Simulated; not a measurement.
## 1T-SnS2 monolayer in a perpendicular field

What dipole does a perpendicular field induce in the 1T-SnS2 monolayer, and does the gap follow? A positive field points along +c.

Main program and level: unnamed code; plane-wave DFT, PBE-D3(BJ), built-in PAW (set soft_1); PAW set soft_1.

### Step 1. Set-up

The cell holds 3 atoms: 2 S and 1 Sn. Its edges and angles: a = 3.700 Å, b = 3.700 Å, c = 34.615 Å, α = 90.0°, β = 90.0°, γ = 120.0°. Vacuum lies along c.

### Step 2. Relaxing the slab

The starting cell is a guess, so the in-plane lattice and the atoms are relaxed first, with the slab cut off from its images along the normal.

input.yaml

```yaml
crystal:
  lattice:
    - [3.7, 0.0, 0.0]
    - [-1.85, 3.204293994, 0.0]
    - [0.0, 0.0, 34.6151668408]
  atoms:
    - { symbol: S, position: [0.6666666667, 0.3333333333, 0.4737807585] }
    - { symbol: Sn, position: [0.0, 0.0, 0.5] }
    - { symbol: S, position: [0.3333333333, 0.6666666667, 0.5262192415] }
  periodic: [true, true, false]
kpoints:
  mp_grid: { grid: [12, 12, 1] }
hamiltonian:
  xc: pbe
  dispersion: d3bj
  pseudopotentials: { kind: paw, paw: { folder: soft_1 } }
scf:
  occupations: { method: fermi_dirac, width: 0.05 }
  convergence: { dr2_threshold: 1.0e-09 }
relax:
  f_tol: 0.004
  max_steps: 90
  cell: {}
output:
  write_potential: true
  write_density: true
  volumetric_format: npy
```

On the command line:

```sh
> dft run input.yaml --threads 2 --pin off --max-ram 3072MiB --backend cpu --events-out ev --progress --plain --runs-dir out
```

Numbers of over 12 decimals in the logs are rounded to 6 here.

Output:

```text
Warning: relax.cell: scf.convergence.dr2_threshold = 1e-9 eV is looser than the 2.1490253459e-10 eV advised for a relaxation that steers and ends on the stress (1e-10 eV for each atom of the cell: 3, times the square of relax.cell.stress_2d_tol = 0.05 N/m over 11.8 Å (the atoms' height at the walk's start and 5 Å past either face), 4.232e-2 GPa, over a crystal's default 0.05). What an SCF threshold leaves in a stress goes as its square root, and in the free energy as the threshold itself, and one threshold admits the most on a small cell: [figures from the program's tests cut] Set scf.convergence.dr2_threshold to 2.1490253459e-10 eV or tighter. [rest of the remark cut]
Engine: dft, aarch64-unknown-linux-gnu
Pseudopotentials: kind: paw
Pseudopotential: S, paw, valence charge 6, recommended cutoff 420 eV (normal), soft_1/S.paw
Pseudopotential: Sn, paw, valence charge 14, recommended cutoff 420 eV (normal), soft_1/Sn.paw
Functional definition: PBE
  parameter kappa = 0.804
  parameter beta = 0.066725
  exchange = pbe_x(kappa = kappa, mu = beta*pi^2/3)
  correlation = pbe_c(beta = beta)
Crystal: 3 atoms, lattice volume = 410.394 Å³
Basis set: ecut = 420 eV, 8011 PW (Γ), exchange–correlation on 50×50×480 points (8 copies of the dense FFT grid, shifted against one another)
Bands: 17, of which v1, the nominal top of the filled ones, is band 13 counted from 1 (12 counted from 0)
Symmetry: 12 space group operations
Space group: P-3m1 (ITA 164), of the structure as read, at distance tolerance 7.4e-5 Å
k-points: 19 of 144
Non-local potential: S, projectors of the file, l = 0: 2, l = 1: 2, l = 2: 1
Non-local potential: Sn, projectors of the file, l = 0: 2, l = 1: 2, l = 2: 2, l = 3: 1
PAW form: soft (Blöchl's): semilocal exchange-correlation on the pseudo side does not see the compensation charge
PAW one-centre angular grid: S, 110 points (default); XC on 64 Gauss nodes
PAW one-centre angular grid: Sn, 590 points (default); XC on 64 Gauss nodes
Initial density: superposition of atomic densities (neutral atoms: chi_scale 0, normalization atom)
Initial wavefunctions: pseudopotential atomic-orbital guess
Functional: x = pbe(κ = 0.804, μ = 0.219515), c = pbe(β = 0.066725)
SCF iter   1: F=—  HF=-7827.515967 eV  |F-HF|=—  |Δ(HF+E_count)|=         —  Δρ=2.14e-2  dr2=2.53e0  ethr=3.10e-3  ⟨swp⟩=20.4  Hψ=4170  notcnv=0
preconditioner: auto → Resta (q_TF=auto, 1.723 Å⁻¹)  ε∞=1.3  [insulator: Δε(μ)=2.434 eV  Ē_g=16.823 eV  σ=0.050 eV  W_gap=1.00  n_scr=18 (ndim 8)  ℏωp=9.3 eV  f_vac=0.821  D(μ)=0.00/eV (n_scr^D=0)  ε∞_Penn≈1.3  vacuum switching on, ρ_ref=2.1e-2 e/Å³]
SCF iter   2: F=—  HF=-7826.689529 eV  |F-HF|=—  |Δ(HF+E_count)|=   8.26e-1  Δρ=7.41e-3  dr2=1.11e-1  ethr=3.10e-3  ⟨swp⟩=5.1  Hψ=1135  notcnv=0
SCF iter   3: F=—  HF=-7826.685871 eV  |F-HF|=—  |Δ(HF+E_count)|=   3.66e-3  Δρ=3.11e-3  dr2=2.06e-2  ethr=4.27e-4  ⟨swp⟩=3.6  Hψ=658  notcnv=0
SCF iter   4: F=—  HF=-7826.687657 eV  |F-HF|=—  |Δ(HF+E_count)|=   1.79e-3  Δρ=2.03e-4  dr2=1.36e-4  ethr=7.93e-5  ⟨swp⟩=2.7  Hψ=578  notcnv=0
SCF iter   5: F=—  HF=-7826.687659 eV  |F-HF|=—  |Δ(HF+E_count)|=   1.29e-6  Δρ=7.27e-5  dr2=3.53e-5  ethr=5.23e-7  ⟨swp⟩=4.6  Hψ=986  notcnv=0
SCF iter   6: F=—  HF=-7826.687642 eV  |F-HF|=—  |Δ(HF+E_count)|=   1.63e-5  Δρ=2.68e-5  dr2=1.76e-6  ethr=1.36e-7  ⟨swp⟩=3.6  Hψ=679  notcnv=0
SCF iter   7: F=—  HF=-7826.687668 eV  |F-HF|=—  |Δ(HF+E_count)|=   2.59e-5  Δρ=4.97e-6  dr2=6.46e-8  ethr=6.76e-9  ⟨swp⟩=3.4  Hψ=690  notcnv=0
SCF iter   8: F=—  HF=-7826.687668 eV  |F-HF|=—  |Δ(HF+E_count)|=   8.87e-8  Δρ=7.57e-7  dr2=1.25e-9  ethr=2.48e-10  ⟨swp⟩=3.4  Hψ=766  notcnv=0
SCF iter   9: F=-7826.687668 eV  HF=-7826.687668 eV  |F-HF|=4.69e-10  |Δ(HF+E_count)|=   2.27e-9  Δρ=1.24e-7  dr2=3.96e-11  ethr=3.85e-12  ⟨swp⟩=14.1  Hψ=2953  notcnv=0
SCF 1 converged in 9 iterations: F = -7826.687668 eV  dr2 = 3.96e-11
  greatest PAW one-centre occupation: 0.994 electrons in one spin orbital (limit 2), on the Sn atom at site 1 (counted from 0), in its partial waves of l = 2
relax step   1: F+E_penalty+E_count = -7826.68766837 eV  Δ(F+E_penalty+E_count) = +0.000e0 eV  max|allowed force component| = 6.157e0 eV/Å  Δτ_max = 0.0000 Å  P = +24.780 N/m  Ω = 410.394 Å³  fix = [c, alpha, beta]  reactions: c +0.000 N/m  (9 SCF iters, accepted)
Crystal: 3 atoms, lattice volume = 419.089 Å³
Basis set: ecut = 420 eV, 8251 PW (Γ), exchange–correlation on 50×50×480 points (8 copies of the dense FFT grid, shifted against one another)
Initial density: handed on by an earlier stage of this run
Initial wavefunctions: those handed on with the density
iter 1 solved again at ethr=6.37e-4 eV; its pass at ethr=3.10e-3 eV (dr2=1.66e-1 eV) is discarded
SCF iter   1: F=—  HF=-7828.911700 eV  |F-HF|=—  |Δ(HF+E_count)|=         —  Δρ=4.99e-3  dr2=1.66e-1  ethr=6.37e-4  ⟨swp⟩=2.1  Hψ=3379  notcnv=0
preconditioner: auto → Resta (q_TF=auto, 1.717 Å⁻¹)  ε∞=1.3  [insulator: Δε(μ)=1.909 eV  Ē_g=16.540 eV  σ=0.050 eV  W_gap=1.00  n_scr=18 (ndim 8)  ℏωp=9.2 eV  f_vac=0.818  D(μ)=0.00/eV (n_scr^D=0)  ε∞_Penn≈1.3  vacuum switching on, ρ_ref=2.0e-2 e/Å³]
SCF iter   2: F=—  HF=-7828.873452 eV  |F-HF|=—  |Δ(HF+E_count)|=   3.82e-2  Δρ=2.16e-3  dr2=1.20e-2  ethr=6.37e-4  ⟨swp⟩=4.5  Hψ=745  notcnv=0
SCF iter   3: F=—  HF=-7828.872733 eV  |F-HF|=—  |Δ(HF+E_count)|=   7.19e-4  Δρ=1.19e-3  dr2=2.34e-3  ethr=4.60e-5  ⟨swp⟩=3.1  Hψ=652  notcnv=0
SCF iter   4: F=—  HF=-7828.873015 eV  |F-HF|=—  |Δ(HF+E_count)|=   2.82e-4  Δρ=2.35e-4  dr2=2.24e-4  ethr=9.00e-6  ⟨swp⟩=2.7  Hψ=526  notcnv=0
SCF iter   5: F=—  HF=-7828.872978 eV  |F-HF|=—  |Δ(HF+E_count)|=   3.69e-5  Δρ=6.64e-5  dr2=2.14e-5  ethr=8.60e-7  ⟨swp⟩=3.5  Hψ=692  notcnv=0
SCF iter   6: F=—  HF=-7828.872948 eV  |F-HF|=—  |Δ(HF+E_count)|=   3.03e-5  Δρ=2.09e-5  dr2=2.75e-6  ethr=8.22e-8  ⟨swp⟩=3.8  Hψ=810  notcnv=0
SCF iter   7: F=—  HF=-7828.872970 eV  |F-HF|=—  |Δ(HF+E_count)|=   2.19e-5  Δρ=7.47e-6  dr2=3.50e-7  ethr=1.06e-8  ⟨swp⟩=3.3  Hψ=748  notcnv=0
SCF iter   8: F=—  HF=-7828.872970 eV  |F-HF|=—  |Δ(HF+E_count)|=   1.05e-7  Δρ=1.29e-6  dr2=6.26e-9  ethr=1.35e-9  ⟨swp⟩=3.2  Hψ=568  notcnv=0
SCF iter   9: F=-7828.872970 eV  HF=-7828.872970 eV  |F-HF|=1.86e-10  |Δ(HF+E_count)|=  7.40e-10  Δρ=2.86e-7  dr2=3.69e-10  ethr=3.85e-12  ⟨swp⟩=14.2  Hψ=3068  notcnv=0
SCF 2 converged in 9 iterations: F = -7828.872970 eV  dr2 = 3.69e-10
[...]
SCF iter   7: F=—  HF=-7829.942034 eV  |F-HF|=—  |Δ(HF+E_count)|=   2.21e-5  Δρ=2.02e-6  dr2=1.11e-8  ethr=1.04e-9  ⟨swp⟩=2.6  Hψ=647  notcnv=0
SCF iter   8: F=—  HF=-7829.942034 eV  |F-HF|=—  |Δ(HF+E_count)|=   2.80e-9  Δρ=5.17e-7  dr2=1.20e-9  ethr=3.85e-12  ⟨swp⟩=14.6  Hψ=3009  notcnv=0
SCF iter   9: F=-7829.942034 eV  HF=-7829.942034 eV  |F-HF|=8.19e-12  |Δ(HF+E_count)|=  6.09e-11  Δρ=1.29e-7  dr2=7.31e-11  ethr=3.85e-12  ⟨swp⟩=10.9  Hψ=2284  notcnv=0
SCF 3 converged in 9 iterations: F = -7829.942034 eV  dr2 = 7.31e-11
  greatest PAW one-centre occupation: 0.993 electrons in one spin orbital (limit 2), on the Sn atom at site 1 (counted from 0), in its partial waves of l = 2
relax step   3: F+E_penalty+E_count = -7829.94203390 eV  Δ(F+E_penalty+E_count) = -1.069e0 eV  max|allowed force component| = 1.728e0 eV/Å  Δτ_max = 0.1946 Å  P = +2.323 N/m  Ω = 418.496 Å³  energy of the carried Pulay correction = -1.618e-4 eV  fix = [c, alpha, beta]  reactions: c +0.000 N/m  (9 SCF iters, accepted)
[...]
relax step   4: F+E_penalty+E_count = -7830.24006722 eV  Δ(F+E_penalty+E_count) = -2.980e-1 eV  max|allowed force component| = 1.658e-1 eV/Å  Δτ_max = 0.1977 Å  P = -0.730 N/m  Ω = 406.665 Å³  energy of the carried Pulay correction = +7.554e-5 eV  fix = [c, alpha, beta]  reactions: c -0.000 N/m  (8 SCF iters, accepted)
[...]
relax step   5: F+E_penalty+E_count = -7830.24364339 eV  Δ(F+E_penalty+E_count) = -3.576e-3 eV  max|allowed force component| = 2.621e-2 eV/Å  Δτ_max = 0.0111 Å  P = -0.337 N/m  Ω = 405.200 Å³  energy of the carried Pulay correction = +1.054e-4 eV  fix = [c, alpha, beta]  reactions: c -0.000 N/m  (7 SCF iters, accepted)
[...]
relax step   6: F+E_penalty+E_count = -7830.24440676 eV  Δ(F+E_penalty+E_count) = -7.634e-4 eV  max|allowed force component| = 8.264e-3 eV/Å  Δτ_max = 0.0000 Å  P = -0.050 N/m  Ω = 403.138 Å³  energy of the carried Pulay correction = +1.476e-4 eV  fix = [c, alpha, beta]  reactions: c -0.000 N/m  (6 SCF iters, accepted)
[...]
relax step   7: F+E_penalty+E_count = -7830.24445740 eV  Δ(F+E_penalty+E_count) = -5.064e-5 eV  max|allowed force component| = 1.348e-3 eV/Å  Δτ_max = 0.0018 Å  P = -0.004 N/m  Ω = 402.581 Å³  energy of the carried Pulay correction = +1.591e-4 eV  fix = [c, alpha, beta]  reactions: c -0.000 N/m  (5 SCF iters, accepted)
Initial wavefunctions: pseudopotential atomic-orbital guess (no wavefunctions were taken with the density)
iter 1 solved again at ethr=5.00e-6 eV; its pass at ethr=3.10e-3 eV (dr2=1.30e-3 eV) is discarded
SCF iter   1: F=—  HF=-7830.244344 eV  |F-HF|=—  |Δ(HF+E_count)|=         —  Δρ=6.11e-6  dr2=1.44e-7  ethr=5.00e-6  ⟨swp⟩=4.6  Hψ=4717  notcnv=0
eigensolver tolerance schedule: the retry pair's looser diagonalisation over-reported the residual by 9057.50 of it (diagonalisation noise at an unbounded share of the residual, at the tolerance the schedule requests for it); recorded, not acted on — ethr = c·dr2/N_el stays at c = 1.0e-1
preconditioner: auto → Resta (q_TF=auto, 1.728 Å⁻¹)  ε∞=1.3  [insulator: Δε(μ)=1.574 eV  Ē_g=15.963 eV  σ=0.050 eV  W_gap=1.00  n_scr=18 (ndim 8)  ℏωp=9.4 eV  f_vac=0.800  D(μ)=0.00/eV (n_scr^D=0)  ε∞_Penn≈1.3  vacuum switching on, ρ_ref=1.8e-2 e/Å³]
SCF iter   2: F=—  HF=-7830.244360 eV  |F-HF|=—  |Δ(HF+E_count)|=   1.56e-5  Δρ=4.83e-6  dr2=2.20e-7  ethr=5.52e-10  ⟨swp⟩=6.0  Hψ=1278  notcnv=0
SCF iter   3: F=—  HF=-7830.244360 eV  |F-HF|=—  |Δ(HF+E_count)|=   4.83e-8  Δρ=2.67e-6  dr2=2.74e-8  ethr=5.52e-10  ⟨swp⟩=2.1  Hψ=413  notcnv=0
SCF iter   4: F=—  HF=-7830.244360 eV  |F-HF|=—  |Δ(HF+E_count)|=   2.11e-9  Δρ=8.26e-7  dr2=2.58e-9  ethr=1.05e-10  ⟨swp⟩=3.7  Hψ=719  notcnv=0
SCF iter   5: F=—  HF=-7830.244360 eV  |F-HF|=—  |Δ(HF+E_count)|=  1.56e-10  Δρ=4.40e-7  dr2=1.48e-9  ethr=3.85e-12  ⟨swp⟩=18.1  Hψ=3174  notcnv=0
SCF iter   6: F=-7830.244360 eV  HF=-7830.244360 eV  |F-HF|=2.00e-11  |Δ(HF+E_count)|=  6.64e-11  Δρ=7.44e-8  dr2=2.81e-11  ethr=3.85e-12  ⟨swp⟩=10.4  Hψ=2127  notcnv=0
SCF 8 converged in 6 iterations: F = -7830.244360 eV  dr2 = 2.81e-11
relax step   8: F+E_penalty+E_count = -7830.24435966 eV  Δ(F+E_penalty+E_count) = +9.773e-5 eV  max|allowed force component| = 1.332e-3 eV/Å  Δτ_max = 0.0000 Å  P = -0.008 N/m  Ω = 402.581 Å³  fix = [c, alpha, beta]  reactions: c -0.000 N/m  stress off target by 8.47e-3 N/m on what of the cell is left free  SCF on the basis re-selected at this cell (its energy is not comparable with the rows above)  (6 SCF iters)
basis re-selected at this cell: Δ(F+E_penalty+E_count) = +9.773e-5 eV, ΔP = -0.004 N/m vs the last step (what re-selecting the basis moved, of the pressure what is left beyond the Pulay correction that the steps carried, after the strain that the cell walked since its last selection, with what the two solves' SCF thresholds leave and, on support functions, any second-order correction that the steps lacked; it is no m [...]
WARN: The output density's exchange-correlation potential varies sharply where the density is thin. Do not read a vacuum level from v_tot or v_xc, or from such a field of the output density. On a cell that repeats whose density bears no net charge and no dipole along the vacuum's axis use v_es (v_loc + v_h of the components); under efield.dipole_correction with no amplitude use v_es + v_field, which holds any externa [...]
SCF converged after 6 iterations
Free energy (F): -7830.244360 eV
Harris-Foulkes:  -7830.244360 eV  (|F-HF|=2.00e-11)
Internal energy: -7830.244360 eV  (E = F + TS)
E sigma→0 (E₀):  -7830.244360 eV
Entropy (-TS):   -0.000000 eV (-0.000 meV/atom)
Fermi energy:    -5.949063 eV
--- Per-component energies (eV) ---
  E_band       = -458.800082
  E_kinetic    = 378.580224
  E_local      = -39940.484176  (includes V_loc(G=0)·N_el)
  E_nonlocal   = 214.320165
  E_hartree    = 19739.520291
  E_xc         = -302.100846
  E_vxc        = -243.757558  (∫ρ·V_xc dr)
  E_paw        = -5589.118939  (= ΣΔE_a)
  E_vpaw       = -346.499918  (= ΣTr[D̂ρ^β])
  E_aug_tail   = 0.000294  (compensation charges beyond the density's cutoff)
  E_ewald      = 17669.734270
  E_disp       = -0.695643  (pairwise vdW)
  E_smearing   = -0.000000  (= −TS)
  E_closure    = -0.000000  (closes the sum)
  Σ components = -7830.244360   (vs F -7830.244360, Δ=0.00e0)
--- Forces (eV/Å), atoms counted from 1 ---
  atom   1  S     -0.00000000    -0.00000000     0.00133224
  atom   2  Sn     0.00000000     0.00000000     0.00000000
  atom   3  S     -0.00000000     0.00000000    -0.00133224
  max |Σ_I F_I| component: 3.70e-17 eV/Å
--- 2D stress c σ (N/m, compression-positive) ---
       -0.008471       0.000000      -0.000000
       -0.000000      -0.008471      -0.000000
       -0.000000      -0.000000      -0.000000
  P = ½ c Tr σ = -0.0085 N/m
--- Band table (eV; the first three rows and the last of 19) ---
  k-point 0: bands = [... 9 lower, -7.2316, -7.2316, -6.8547, -6.8547, -4.3349, -2.9039, -1.3004, -1.3004]
  k-point 1: bands = [... 9 lower, -7.5851, -7.4578, -7.1508, -6.7863, -4.0373, -2.5041, -1.4518, -1.1298]
  k-point 2: bands = [... 9 lower, -7.8769, -7.8329, -7.4973, -6.7693, -3.8158, -2.0694, -1.1061, -0.7267]
  k-point 18: bands = [... 9 lower, -10.2977, -9.8904, -7.4172, -7.4172, -4.1081, -0.6446, -0.6446, 0.7798]
  the weakly bound empty levels are not read free of the cell's end (no_gap_told)
--- Relaxed structure (7 steps of the walk, 7 accepted, 1 SCFs on fresh bases) ---
  F+E_penalty+E_count = -7830.24435966 eV   max|allowed force component| = 1.332e-3 eV/Å   (the final SCF, on the basis selected at the relaxed cell)
  cell:  # Å, volume = 402.5815 Å³
    - [3.664615, 0.0, 0]
    - [-1.832308, 3.173650, 0]
    - [0, 0, 34.6151668408]
  atoms:
    - { symbol: S, position: [0.666667, 0.333333, 0.457122] }
    - { symbol: Sn, position: [0, 0, 0.5] }
    - { symbol: S, position: [0.333333, 0.666667, 0.542878] }
```

It took 30 s on 2 threads of Arm Neoverse V2, shared host; peak memory 0.59 GiB.

Relaxation path:

| step | energy less that of the first step (eV) | largest force component (eV/Å) | volume (Å³) |
| --- | --- | --- | --- |
| 1 | 0.0000 | 6.1571 | 410.39 |
| 2 | -2.1853 | 3.7675 | 419.09 |
| 3 | -3.2544 | 1.7282 | 418.50 |
| 4 | -3.5524 | 0.1658 | 406.67 |
| 5 | -3.5560 | 0.0262 | 405.20 |
| 6 | -3.5567 | 0.0083 | 403.14 |
| 7 | -3.5568 | 0.0013 | 402.58 |
| 8* | -3.5567 | 0.0013 | 402.58 |

Relaxation steps marked * repeat the geometry before them on a plane-wave basis chosen anew for their cell, so energy and pressure can jump there.

The run keeps the 12 symmetry operations that it works with, so distortions that break them were not tested.

| cell as run | before | after | change |
| --- | --- | --- | --- |
| a (Å) | 3.700 | 3.665 | -1.0 % |
| b (Å) | 3.700 | 3.665 | -1.0 % |

The atoms that moved most (Å, along periodic axes as changes of fractional coordinates times the final cell, across vacuum about the mean position):

| atom | dx | dy | dz | length |
| --- | --- | --- | --- | --- |
| S1 | 0.000 | 0.000 | -0.577 | 0.577 |
| S3 | 0.000 | 0.000 | 0.577 | 0.577 |

The relaxed structure:

```xyz
3
Lattice="3.6646 0.0000 0.0000 -1.8323 3.1736 0.0000 0.0000 0.0000 34.6152" Properties=species:S:1:pos:R:3
S     1.8323    1.0579   15.8234
Sn    0.0000    0.0000   17.3076
S     0.0000    2.1158   18.7918
```

The lattice constant a goes from 3.700 to 3.665 Å.

[end of part 1 of 2]

[Logs are printed without paths, hosts, clocks, repeated set-up lines and the standing remarks that a program may print on its own settings, such as how far it seeks lower states.]

[Hosts, paths, dates, database ids (printed as entryN), source tags and the programs' standing remarks are cut or masked in the printed files.]

[Maps of the electrostatic potential energy from the program leave out the sawtooth potential of an applied field or a dipole correction, so their vacuum need not be flat; planar profiles and work functions include it.]
